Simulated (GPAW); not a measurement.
# Collinear magnetic orders of 1 ML Co on Nb(001), 3 substrate layers with GPAW

Wanted: the moments of 1 ML Co on Nb(001), 3 substrate layers and the energy of each order that was tried.

Calculated with GPAW 26.7.0; PBE; plane waves with GPAW's PAW setups, scalar-relativistic.

**1. Starting point**

The cell holds 4 atoms: 3 Nb and 1 Co. Its edges and angles: a = 3.328 Å, b = 3.328 Å, c = 18.633 Å, α = 90.0°, β = 90.0°, γ = 90.0°. pseudomorphic film on the substrate's lattice, hard-sphere layer spacings, unrelaxed, 14 A of vacuum. Vacuum lies along c.

**2. Start 1: ferro +**

Parallel moments need no larger cell; this start tests for a ferromagnetic state only.

The input, order1.py:

```python
import json
import numpy as np
from ase import Atoms
from ase.parallel import paropen, parprint
from gpaw import GPAW

atoms = Atoms(['Nb', 'Nb', 'Nb', 'Co'],
    cell=[[3.3279, 0.0, 0.0],
         [0.0, 3.3279, 0.0],
         [0.0, 0.0, 18.633329]],
    scaled_positions=[[0.0, 0.0, 0.375671],
         [0.5, 0.5, 0.464971],
         [0.0, 0.0, 0.55427],
         [0.5, 0.5, 0.624329]],
    pbc=True,
    magmoms=[0.0, 0.0, 0.0, 2.0])
atoms.calc = GPAW(mode={'name': 'pw', 'ecut': 500},
    xc='PBE',
    kpts={'size': (10, 10, 1), 'gamma': True},
    occupations={'name': 'fermi-dirac', 'width': 0.05},
    convergence={'density': 1e-05, 'energy': 1e-05},
    maxiter=250,
    symmetry={'tolerance': 1e-4},
    txt='order1.txt')
e = atoms.get_potential_energy(force_consistent=True)
res = {'free_energy': e, 'energy_sigma0': atoms.get_potential_energy(), 'fermi_energy': atoms.calc.get_fermi_level()}
res['moments'] = atoms.get_magnetic_moments().tolist()
res['total'] = atoms.get_magnetic_moment()
parprint('site moments (muB):', np.round(res['moments'], 3))
parprint(f"total moment: {res['total']:.3f} muB")
parprint(f'free energy: {e:.6f} eV')
atoms.calc.write('order1.gpw')
with paropen('results.json', 'w') as f:
    json.dump(res, f)
```

Command:

```bash
$ OMP_NUM_THREADS=1 mpirun -n 4 gpaw python order1.py > order1.log
```

The runs that follow: start 2: antiferro q=(1/2,1/2,0) +-; run 3 (antiferro q=(0,1/2,0) +-); run 4 (no spin polarisation); ranking. Settings of the main run: cutoff 500 eV, 5×10×1 k-mesh, fermi-dirac occupations, smearing width 0.05 eV, mesh matched on, collinear spin, starting moments 0 0 0 0 0 0 2 -2 μB.

Q: Predict the largest site moment.

Opposed moments of equal size cancel, so the cell has no net moment. Symmetry leaves 4 kinds of site among the 8 atoms, and equivalent atoms carry values of equal size. The lowest state found is antiferromagnetic, reached from the start antiferro q=(1/2,1/2,0) +-, with moments up to 1.30 μB.

| Item | Value |
| --- | --- |
| lowest state found | antiferromagnetic (started as antiferro q=(1/2,1/2,0) +-) |
| largest site moment | 1.30 μB |
| next state | ferromagnetic, 26.8 meV a seeded atom higher |
| energy gained by spin polarisation | 54.9 meV a seeded atom |

The next state costs 27 meV a seeded atom. This is the lowest of 4 finished starts, no proof of the ground state.

Measured cost of this study's runs, whether or not they are used above (GPAW, whole script, PBE, Nb3Co, cutoff 500 eV), all on 4 MPI ranks of Arm Neoverse V1, shared host:

| atoms | k-mesh | runs | wall time |
| --- | --- | --- | --- |
| 4 | 10×10×1 | 2 | 41 s to 1.7 min each |
| 8 | 5×10×1 | 1 | 12 min |
| 8 | 10×5×1 | 1 | 7.9 min |

[Logs and program files are shortened in this print: banners, set-up blocks, solver, clock and traceback lines can be left out without a mark of their own.]

[Logs are printed without paths, hosts, clocks, repeated set-up lines and the standing remarks that a program may print on its own settings, such as how far it seeks lower states.]

[Hosts, paths, dates, database ids (printed as entryN), source tags and the programs' standing remarks are cut or masked in the printed files.]

[Where a cell is said to come from a database of computed structures, the database is the Materials Project.]
